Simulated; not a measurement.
```cif
data_srcl
_symmetry_space_group_name_H-M 'P4/nmm:1'
_symmetry_Int_Tables_number 129
_cell_length_a 3.9978
_cell_length_b 3.9978
_cell_length_c 7.6716
_cell_angle_alpha 90.000
_cell_angle_beta 90.000
_cell_angle_gamma 90.000
_cell_volume 122.61
loop_
_atom_site_label
_atom_site_type_symbol
_atom_site_symmetry_multiplicity
_atom_site_Wyckoff_symbol
_atom_site_fract_x
_atom_site_fract_y
_atom_site_fract_z
_atom_site_occupancy
Sr1 Sr 2 c 0.00000 0.50000 0.22443 1
Cl1 Cl 2 c 0.00000 0.50000 0.62856 1
_calc_subject 'Lattice dynamics of SrCl (built on the sites of a database entry of CaCl)'
_calc_method 'DFT PBEsol, scalar-relativistic, plane waves, PAW'
_calc_program 'unnamed code'
_calc_settings_of_one_run 'cutoff 420 eV, 10×10×6 k-mesh, 2×2×1 q-mesh, Methfessel-Paxton occupations, smearing width 0.15 eV'
_calc_cost '5 runs, 1.7 min in all on 8 threads of Arm Neoverse V2, shared host (the runs of this entry)'
_calc_notes 'The structure was built from a prototype and need not be the compound’s stable phase. The program’s warnings: eigensolver not converged and vibrations at or below zero. The q mesh is too sparse to interpolate, so only the solved wavevectors are given. With no gap, or one that is small against the smearing, the frequencies hang on the k mesh and the smearing, most of all near Kohn anomalies. A phonon run warned that its eigensolver left some bands unconverged in a pass. The starting cell was built on a prototype and not taken from a measurement, so the phase need not exist. These are harmonic frequencies at zero temperature: anharmonic shifts, linewidths and thermal expansion are left out.'
_calc_space_group_after_relaxation_within_0p01_a 'P4/nmm'
_calc_volume_per_atom '30.7 Å³'
_calc_electronic_character 'no gap on this mesh'
_calc_highest_optical_mode_at_the_zone_centre_no_lo_to_term '170 cm⁻¹'
_calc_lowest_optical_zone_centre_mode '61.7 cm⁻¹'
_calc_lowest_mode_on_the_q_mesh_acoustic_modes_at_gamma_apart '61.7 cm⁻¹'
_calc_imaginary_modes_on_the_2x2x1_q_mesh 'none'
```

[Logs are printed without paths, hosts, clocks, repeated set-up lines and the standing remarks that a program may print on its own settings, such as how far it seeks lower states.]

[Hosts, paths, dates, database ids (printed as entryN), source tags and the programs' standing remarks are cut or masked in the printed files.]
